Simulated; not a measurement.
## CaTlH3: complex band structure

Aim: relax a made-up compound, CaTlH3, and see how good a tunnel barrier it would be. It is built by putting Tl for Rb in the RbCaH3 structure of space group Pm-3m, with the volume rescaled by atomic radii. The parent structure comes from the Materials Project.

Program: an electronic-structure code. Level of theory: r2SCAN DFT, plane waves, PAW files, in the first sound run; inputs show where later runs differ. Results are calculated unless marked as measured.

This is a report of a sequence of runs, with most program output left out.

The structure was built from a prototype and need not be the compound's stable phase.

## (1) Starting point

It takes space group Pm-3m (No. 221, cubic). Conventional cell: a = 4.034 Å, b = 4.034 Å, c = 4.034 Å, α = 90.00°, β = 90.00°, γ = 90.00°. Tl has 12 H at 2.85 Å nearest. Nearest to Ca lie 6 H at 2.02 Å. Nearest to H lie 2 Ca at 2.02 Å. It derives from RbCaH3. Tl for Rb in the RbCaH3 structure of space group Pm-3m. Farther neighbours are not listed.

## (2) Cell and atoms at rest

The substituted atoms don't fit the parent's cell, so cell and atoms relax together. A small smearing keeps the run stable in case the gap closes on the way.

Contents of input.yaml:

```yaml
crystal:
  lattice:
    - [4.0337138717, 0.0, 0.0]
    - [0.0, 4.0337138717, 0.0]
    - [0.0, 0.0, 4.0337138717]
  atoms:
    - { symbol: Tl, position: [0.0, 0.0, 0.0] }
    - { symbol: Ca, position: [0.5, 0.5, 0.5] }
    - { symbol: H, position: [0.5, 0.0, 0.5] }
    - { symbol: H, position: [0.5, 0.5, 0.0] }
    - { symbol: H, position: [0.0, 0.5, 0.5] }
kpoints:
  mp_grid: { grid: [6, 6, 6] }
scf:
  occupations: { method: gaussian, width: 0.03 }
hamiltonian:
  xc: r2scan
output:
  forces: true
  stress: true
relax:
  f_tol: 0.02
  max_steps: 60
  cell: {}
```

Run with:

```
$ dft run input.yaml --threads 2 --pin off --max-ram 4096MiB --backend cpu --events-out ev --progress --plain --runs-dir out
```

Wall time 12 s (2 threads of Arm Neoverse V2, shared host); peak memory 0.48 GiB; 23 s of CPU time.

Step by step:

```tsv
step	energy less that of the first step (eV)	largest force component (eV/Å)	pressure (GPa)	volume (Å³)
1	0.0000	0.0000	10.63	65.63
2	-0.4261	0.0000	3.57	75.71
3	-0.5053	0.0000	0.65	82.06
4	-0.5086	0.0000	0.08	83.63
5	-0.5086	0.0000	0.00	83.84
6*	-0.5151	0.0000	0.06	83.84
7	-0.5151	0.0000	0.00	84.01
8*	-0.5151	0.0000	0.00	84.01
```

Relaxation steps marked * repeat the geometry before them on a plane-wave basis chosen anew for their cell, so energy and pressure can jump there.

Forces are held to the 48 operations that the run works with; a distortion that breaks them can't arise in this run.

```tsv
conventional cell, symmetrised	before	after	change
a (Å)	4.034	4.380	+8.6 %
b (Å)	4.034	4.380	+8.6 %
c (Å)	4.034	4.380	+8.6 %
volume (Å³/atom)	13.13	16.80	+28.0 %
```

The relaxed structure:

```xyz
5
Lattice="4.3798 0.0000 0.0000 0.0000 4.3798 0.0000 0.0000 0.0000 4.3798" Properties=species:S:1:pos:R:3 pbc="T T T"
Tl    0.0000    0.0000    0.0000
Ca    2.1899    2.1899    2.1899
H     2.1899    0.0000    2.1899
H     2.1899    2.1899    0.0000
H     0.0000    2.1899    2.1899
```

This step gave:

```
free energy  : -13328.8478 eV
Fermi energy : 4.698 eV
pressure     : 7.90e-4 GPa
```

The largest force component on a free atom ends at 4.3e-30 eV/Å.

## (3) Band edges

The energy window and the wavevectors of the next steps follow from the band edges, so these are searched first, off the mesh as well.

Contents of input.yaml:

```yaml
crystal:
  lattice:
    - [4.379775935, 0.0, 0.0]
    - [0.0, 4.379775935, 0.0]
    - [0.0, 0.0, 4.379775935]
  atoms:
    - { symbol: Tl, position: [0.0, 0.0, 0.0] }
    - { symbol: Ca, position: [0.5, 0.5, 0.5] }
    - { symbol: H, position: [0.5, 0.0, 0.5] }
    - { symbol: H, position: [0.5, 0.5, 0.0] }
    - { symbol: H, position: [0.0, 0.5, 0.5] }
kpoints:
  mp_grid: { grid: [6, 6, 6] }
  band_path: { path: [VBM, CBM], npoints: 30 }
scf:
  occupations: { method: fixed }
hamiltonian:
  xc: r2scan
output:
  eigenvalues: true
  write_potential: true
  write_density: true
  volumetric_format: npy
```

The job ended after 5 s (2 threads; peak memory 0.42 GiB).

Numbers from this step:

```yaml
fermi_energy: 4.230 eV
gap_on_the_k_mesh: 0.9358 eV
gap_on_path: 0.9358 eV, by band count; negative where bands overlap
direct_gap_on_path: 2.022 eV
edge_places_on_path: 0, 1.014 1/A along the path
```

The electronic bands at the labelled points (eV, zero at the Fermi level (highest filled level under fixed occupations); v1 is the highest filled band, c1 the lowest empty one):

```tsv
point	v4	v3	v2	v1	c1	c2	c3	c4
VBM	-5.58	-3.79	-1.44	0.00	3.53	3.53	5.27	6.33
halfway	-4.93	-2.77	-1.28	-1.16	1.93	2.98	4.25	6.09
CBM	-4.12	-1.09	-1.09	-1.09	0.94	0.94	0.94	6.04
```

The searched edges give 0.936 eV, as on the mesh.

## (4) Complex bands

This step: r2SCAN DFT, plane waves, PAW files; complex bands by layer matching along the plane's normal.

The same crystal is laid in a cell whose first two vectors span the (110) plane (indices of the standard conventional cell, whose axes can be ordered otherwise than in the bulk input). At fixed energy and wavevector in the plane the solver finds all kz, real and complex. A few wavevectors are listed, (0, 0), (-0.5, 0) and (0, -0.5) in units of the plane's reciprocal vectors; the slowest state needn't be among them.

Contents of input.yaml:

```yaml
crystal:
  lattice:
    - [4.379775935, 0.0, 0.0]
    - [0.0, 6.193938527, 0.0]
    - [0.0, 3.096969264, 3.096969264]
  atoms:
    - { symbol: Tl, position: [0.0, 0.0, 0.0] }
    - { symbol: Ca, position: [0.5, 0.5, 0.0] }
    - { symbol: H, position: [0.5, 0.0, 0.5] }
    - { symbol: H, position: [0.0, 0.5, 0.0] }
    - { symbol: H, position: [0.5, 0.5, 0.5] }
kpoints:
  mp_grid: { grid: [8, 8, 8] }
scf:
  occupations: { method: fixed }
hamiltonian:
  xc: r2scan
output:
  eigenvalues: true
  transmission:
    leads: [[0, 0]]
    kpoints: [[0.0, 0.0], [-0.5, 0.0], [0.0, -0.5]]
    e_range: [-1.0, 1.94]
    de: 0.06
```

Run time: 48 s. Hardware: 2 threads; peak memory 0.88 GiB; 95 s of CPU time.

This step gave:

```
free energy                                               : -13328.8480 eV
gap on the k-mesh                                         : 0.9359 eV
level to which the leads are filled                       : 0.4680 eV from the Fermi level
decay constant at the filling level, zone centre          : 0.2355 Å⁻¹
decay constant at the filling level, slowest listed point : 0.1363 Å⁻¹
```

K parallel (0, 0); values up to 1.5 1/Å, a degenerate pair printed once or twice; energies at which all values exceed this have no row. Table of Im kz of the slowest decaying states by energy, zero at the highest filled level on the SCF mesh:

```tsv
energy (eV)	decay 1 (Å⁻¹)	decay 2 (Å⁻¹)	decay 3 (Å⁻¹)	decay 4 (Å⁻¹)
-1.00	0.137	0.489	1.03	1.09
-0.88	0.224	0.524	1.02	1.09
-0.76	0.269	0.553	1.01	1.08
-0.64	0.301	0.577	0.998	1.07
-0.52	0.325	0.597	0.988	1.06
-0.40	0.0455	0.343	0.614	0.977
-0.28	0.114	0.359	0.628	0.966
-0.16	0.151	0.372	0.639	0.955
-0.04	0.176	0.382	0.649	0.944
0.02	0.187	0.387	0.653	0.939
0.08	0.196	0.391	0.657	0.933
0.20	0.212	0.398	0.663	0.921
0.32	0.225	0.404	0.668	0.909
0.44	0.235	0.409	0.672	0.896
0.50	0.240	0.411	0.674	0.890
0.62	0.248	0.415	0.676	0.877
0.74	0.255	0.417	0.677	0.864
0.86	0.260	0.419	0.677	0.850
0.98	0.264	0.420	0.676	0.836
1.10	0.267	0.420	0.674	0.822
1.22	0.269	0.420	0.672	0.807
1.34	0.271	0.419	0.669	0.792
1.46	0.271	0.418	0.664	0.776
1.58	0.271	0.415	0.659	0.759
1.70	0.269	0.412	0.653	0.743
1.82	0.267	0.409	0.647	0.725
1.94	0.264	0.405	0.639	0.706
```

K parallel (-0.5, 0); values up to 1.5 1/Å, a degenerate pair printed once or twice; energies at which all values exceed this have no row. The Im kz of the slowest decaying states by energy, zero at the highest filled level on the SCF mesh:

```tsv
energy (eV)	decay 1 (Å⁻¹)	decay 2 (Å⁻¹)	decay 3 (Å⁻¹)	decay 4 (Å⁻¹)
-1.00	0.0762	0.0923	0.280	0.659
-0.88	0.114	0.130	0.409	0.640
-0.76	0.138	0.151	0.489	0.620
-0.64	0.156	0.163	0.547	0.599
-0.52	0.169	0.171	0.577	0.591
-0.40	0.174	0.178	0.554	0.626
-0.28	0.175	0.184	0.530	0.654
-0.16	0.174	0.187	0.504	0.678
-0.04	0.171	0.188	0.477	0.680
0.02	0.0444	0.168	0.187	0.462
0.08	0.0870	0.165	0.186	0.448
0.20	0.133	0.158	0.181	0.416
0.32	0.148	0.163	0.173	0.382
0.44	0.136	0.162	0.185	0.343
0.50	0.129	0.155	0.194	0.322
0.62	0.112	0.137	0.210	0.275
0.74	0.0902	0.111	0.217	0.222
0.86	0.0572	0.0715	0.136	0.231
0.98	0.239	0.601	0.775	1.08
1.10	0.245	0.593	0.778	1.08
1.22	0.249	0.584	0.780	1.07
1.34	0.252	0.577	0.781	1.07
1.46	0.253	0.569	0.781	1.06
1.58	0.254	0.561	0.781	1.05
1.70	0.253	0.554	0.780	1.03
1.82	0.251	0.547	0.778	1.02
1.94	0.249	0.540	0.776	1.01
```

K parallel (-0.5, 0). Re kz of states that move upwards against energy, zero at the highest filled level on the SCF mesh:

```tsv
energy (eV)	channel 1 (Å⁻¹)	channel 2 (Å⁻¹)	channel 3 (Å⁻¹)
-1.00	-0.432	-	-
-0.88	-0.386	-	-
-0.82	-0.364	-	-
-0.70	-0.323	-	-
-0.58	-0.282	-	-
-0.52	-0.262	-	-
-0.40	-0.222	-	-
-0.28	-0.179	-	-
-0.16	-0.131	-	-
-0.10	-0.102	-	-
0.02	-	-	-
0.14	-	-	-
0.20	-	-	-
0.32	-	-	-
0.44	-	-	-
0.50	-	-	-
0.62	-	-	-
0.74	-	-	-
0.80	-	-	-
0.92	-	-	-
1.04	-0.946	-0.927	-0.855
1.10	-0.927	-0.903	-0.814
1.22	-0.898	-0.864	-0.749
1.34	-0.874	-0.831	-0.697
1.46	-0.852	-0.801	-0.652
1.52	-0.842	-0.786	-0.631
1.64	-0.823	-0.759	-0.592
1.76	-0.804	-0.733	-0.555
1.82	-0.796	-0.720	-0.538
1.94	-0.779	-0.696	-0.504
```

K parallel (0, -0.5); values up to 1.5 1/Å, a degenerate pair printed once or twice; energies at which all values exceed this have no row. Im kz of the slowest decaying states against energy, zero at the highest filled level on the SCF mesh:

```tsv
energy (eV)	decay 1 (Å⁻¹)	decay 2 (Å⁻¹)	decay 3 (Å⁻¹)	decay 4 (Å⁻¹)
-1.000	0.482	1.01	1.12	1.50
-0.820	0.538	0.999	1.09	-
-0.580	0.583	0.979	1.06	-
-0.400	0.605	0.962	1.03	-
-0.220	0.622	0.946	1.00	-
0.020	0.0494	0.640	0.922	0.962
0.200	0.152	0.651	0.904	0.930
0.380	0.207	0.661	0.885	0.895
0.620	0.258	0.677	0.843	0.859
0.800	0.289	0.697	0.792	0.838
0.980	0.314	0.728	0.816	1.47
1.220	0.344	0.704	0.785	1.43
1.400	0.363	0.685	0.760	1.40
1.580	0.379	0.664	0.734	1.38
1.820	0.399	0.635	0.697	1.34
```

At the listed wavevectors the last open channel is at -0.04 eV and the next at +0.98 eV on the grid. At +0.44 eV, the grid energy nearest the filling level (the middle of the gap on the SCF mesh), the slowest state at the listed wavevectors decays with κ = 0.136 Å⁻¹, its amplitude falling by e over 7.3 Å. Through 1 nm of this crystal that state's transmission falls by exp(−2 × 0.136 Å⁻¹ × 10 Å) = 0.065.

## (5) Decay over the two-dimensional zone

The listed points could miss the slowest state, so one energy near mid-gap is solved on a mesh of 12×12.

Edit input.yaml of step 4 so:

```diff
@@ -19,6 +19,2 @@
   eigenvalues: true
-  transmission:
-    leads: [[0, 0]]
-    kpoints: [[0.0, 0.0], [-0.5, 0.0], [0.0, -0.5]]
-    e_range: [-1.0, 1.94]
-    de: 0.06
+  transmission: { leads: [[0, 0]], kmesh: [12, 12], e_range: [0.47, 0.48], de: 0.05 }
```

It took 92 s on 2 threads; peak memory 0.89 GiB; 3 min of CPU time.

Numbers from this step:

| Property | Result |
| --- | --- |
| least decay constant on the mesh | 0.1328 Å⁻¹ |

Slowest decay constant (1/Å; 0 where a channel is open) over k1 and k2. At 0.4700 eV from the Fermi level.

Ten even steps from '_' (0.133) to '@' (0.423):
```
::--++**%%**--**%%**++--
..--==++####**####++==--
..::--++##@@@@@@##++--::
__..::==**######**==::..
__..::==++======++==::..
__..::======--======::..
__..::==++======++==::..
__..::==**######**==::..
..::--++##@@@@@@##++--::
..--==++####**####++==--
::--++**%%**--**%%**++--
::--**##@@++--++@@##**--
```
Columns: k1 (b1) from -0.5 to 0.417; rows upwards: k2 (b2) from -0.5 to 0.417.

The least value on the mesh is 0.133 Å⁻¹ at +0.47 eV. At that energy the listed points give about 0.133 Å⁻¹ by interpolation, so the mesh holds no clearly slower state.

## (6) Band edges at another level, cutoff 1260 eV

This step: r2SCAN DFT, plane waves, norm-conserving files.

The edges again with norm-conserving files, at the same atoms. Against that run the cutoff is 1260 eV against 500.

Contents of input.yaml:

```yaml
crystal:
  lattice:
    - [4.379775935, 0.0, 0.0]
    - [0.0, 4.379775935, 0.0]
    - [0.0, 0.0, 4.379775935]
  atoms:
    - { symbol: Tl, position: [0.0, 0.0, 0.0] }
    - { symbol: Ca, position: [0.5, 0.5, 0.5] }
    - { symbol: H, position: [0.5, 0.0, 0.5] }
    - { symbol: H, position: [0.5, 0.5, 0.0] }
    - { symbol: H, position: [0.0, 0.5, 0.5] }
kpoints:
  mp_grid: { grid: [6, 6, 6] }
  band_path: { path: [VBM, CBM], npoints: 30 }
scf:
  occupations: { method: fixed }
hamiltonian:
  xc: r2scan
  pseudopotentials: { kind: nc }
output:
  eigenvalues: true
```

It took 28 s on 2 threads; peak memory 0.55 GiB; 56 s of CPU time.

This step gave:

* free energy: -3095.5900 eV
* Fermi energy: 4.387 eV
* gap on the k-mesh: 0.9418 eV
* gap on path: 0.9418 eV, by band count; negative where bands overlap
* direct gap on path: 2.026 eV

The electronic bands at the labelled points (eV, zero at the Fermi level (highest filled level under fixed occupations); v1 is the highest filled band, c1 the lowest empty one):

```tsv
point	v4	v3	v2	v1	c1	c2	c3	c4
VBM	-5.58	-3.78	-1.44	0.00	3.54	3.54	5.27	6.33
halfway	-4.93	-2.77	-1.28	-1.16	1.94	2.98	4.26	6.09
CBM	-4.12	-1.08	-1.08	-1.08	0.94	0.94	0.94	6.04
```

The searched edges give 0.942 eV, as on the mesh.

## (7) Complex bands at another level, cutoff 1260 eV

This step: r2SCAN DFT, plane waves, norm-conserving files; complex bands by layer matching along the plane's normal.

The complex bands at that level, over its own gap, at (0, 0) and (-0.5, 0).

Contents of input.yaml:

```yaml
crystal:
  lattice:
    - [4.379775935, 0.0, 0.0]
    - [0.0, 6.193938527, 0.0]
    - [0.0, 3.096969264, 3.096969264]
  atoms:
    - { symbol: Tl, position: [0.0, 0.0, 0.0] }
    - { symbol: Ca, position: [0.5, 0.5, 0.0] }
    - { symbol: H, position: [0.5, 0.0, 0.5] }
    - { symbol: H, position: [0.0, 0.5, 0.0] }
    - { symbol: H, position: [0.5, 0.5, 0.5] }
kpoints:
  mp_grid: { grid: [8, 8, 8] }
scf:
  occupations: { method: fixed }
hamiltonian:
  xc: r2scan
  pseudopotentials: { kind: nc }
output:
  eigenvalues: true
  transmission:
    leads: [[0, 0]]
    kpoints: [[0.0, 0.0], [-0.5, 0.0]]
    e_range: [-1.0, 1.94]
    de: 0.06
```

Wall time 9.2 min (2 threads); peak memory 2.9 GiB; 17 min of CPU time.

Numbers from this step:

```yaml
free_energy: -3095.5889 eV
fermi_energy: 4.386 eV
gap_on_the_k_mesh: 0.9421 eV
level_to_which_the_leads_are_filled: 0.4711 eV from the Fermi level
decay_constant_at_the_filling_level_zone_centre: 0.2404 Å⁻¹
decay_constant_at_the_filling_level_slowest_listed_point: 0.1301 Å⁻¹
```

K parallel (0, 0); values up to 1.5 1/Å, a degenerate pair printed once or twice; energies at which all values exceed this have no row. Table of Im kz of the slowest decaying states by energy, zero at the highest filled level on the SCF mesh:

```tsv
energy (eV)	decay 1 (Å⁻¹)	decay 2 (Å⁻¹)	decay 3 (Å⁻¹)	decay 4 (Å⁻¹)
-1.000	0.134	0.487	1.03	1.09
-0.820	0.248	0.538	1.01	1.08
-0.580	0.313	0.587	0.994	1.07
-0.400	0.0468	0.343	0.613	0.978
-0.220	0.135	0.365	0.633	0.962
0.020	0.187	0.387	0.653	0.939
0.200	0.212	0.398	0.663	0.922
0.380	0.231	0.407	0.670	0.904
0.620	0.248	0.415	0.676	0.878
0.800	0.258	0.418	0.677	0.858
0.980	0.265	0.420	0.676	0.837
1.220	0.270	0.420	0.672	0.808
1.400	0.271	0.419	0.667	0.785
1.580	0.271	0.415	0.659	0.761
1.820	0.268	0.409	0.647	0.726
```

K parallel (-0.5, 0); values up to 1.5 1/Å, a degenerate pair printed once or twice; energies at which all values exceed this have no row. Im kz of the slowest decaying states against energy, zero at the highest filled level on the SCF mesh:

```tsv
energy (eV)	decay 1 (Å⁻¹)	decay 2 (Å⁻¹)	decay 3 (Å⁻¹)	decay 4 (Å⁻¹)
-1.000	0.0755	0.0916	0.278	0.660
-0.820	0.127	0.142	0.453	0.631
-0.580	0.163	0.168	0.570	0.589
-0.400	0.175	0.178	0.555	0.626
-0.220	0.175	0.186	0.518	0.667
0.020	0.0444	0.169	0.188	0.464
0.200	0.133	0.158	0.182	0.418
0.380	0.143	0.169	0.175	0.365
0.620	0.113	0.138	0.210	0.278
0.800	0.0776	0.0964	0.185	0.227
0.980	0.239	0.601	0.776	1.08
1.220	0.249	0.585	0.781	1.07
1.400	0.253	0.573	0.782	1.06
1.580	0.254	0.562	0.782	1.05
1.820	0.252	0.547	0.779	1.02
```

K parallel (-0.5, 0). Table of Re kz of states that move upwards by energy, zero at the highest filled level on the SCF mesh:

```tsv
energy (eV)	channel 1 (Å⁻¹)	channel 2 (Å⁻¹)	channel 3 (Å⁻¹)
-1.00	-0.433	-	-
-0.94	-0.409	-	-
-0.82	-0.365	-	-
-0.76	-0.344	-	-
-0.70	-0.323	-	-
-0.58	-0.283	-	-
-0.52	-0.263	-	-
-0.46	-0.243	-	-
-0.34	-0.201	-	-
-0.28	-0.180	-	-
-0.22	-0.156	-	-
-0.10	-0.102	-	-
-0.04	-0.0634	-	-
0.02	-	-	-
0.14	-	-	-
0.20	-	-	-
0.26	-	-	-
0.38	-	-	-
0.44	-	-	-
0.50	-	-	-
0.56	-	-	-
0.68	-	-	-
0.74	-	-	-
0.80	-	-	-
0.92	-	-	-
0.98	-0.973	-0.962	-0.918
1.04	-0.948	-0.930	-0.860
1.16	-0.913	-0.884	-0.783
1.22	-0.900	-0.866	-0.752
1.28	-0.887	-0.849	-0.725
1.40	-0.864	-0.817	-0.676
1.46	-0.853	-0.802	-0.654
1.52	-0.843	-0.788	-0.633
1.64	-0.824	-0.760	-0.594
1.70	-0.814	-0.747	-0.575
1.76	-0.805	-0.734	-0.557
1.88	-0.788	-0.709	-0.523
1.94	-0.779	-0.697	-0.506
```

At the listed wavevectors the last open channel is at -0.04 eV and the next at +0.98 eV on the grid. At +0.50 eV, the grid energy nearest the filling level (the middle of the gap on the SCF mesh), the slowest state at the listed wavevectors decays with κ = 0.130 Å⁻¹, its amplitude falling by e over 7.7 Å; the first such run, plane (110), gave 0.136 Å⁻¹ over as many of its listed wavevectors.

(Continued in part 2 of 2.)

[Logs are printed without paths, hosts, clocks, repeated set-up lines and the standing remarks that a program may print on its own settings, such as how far it seeks lower states.]

[Hosts, paths, dates, database ids (printed as entryN), source tags and the programs' standing remarks are cut or masked in the printed files.]
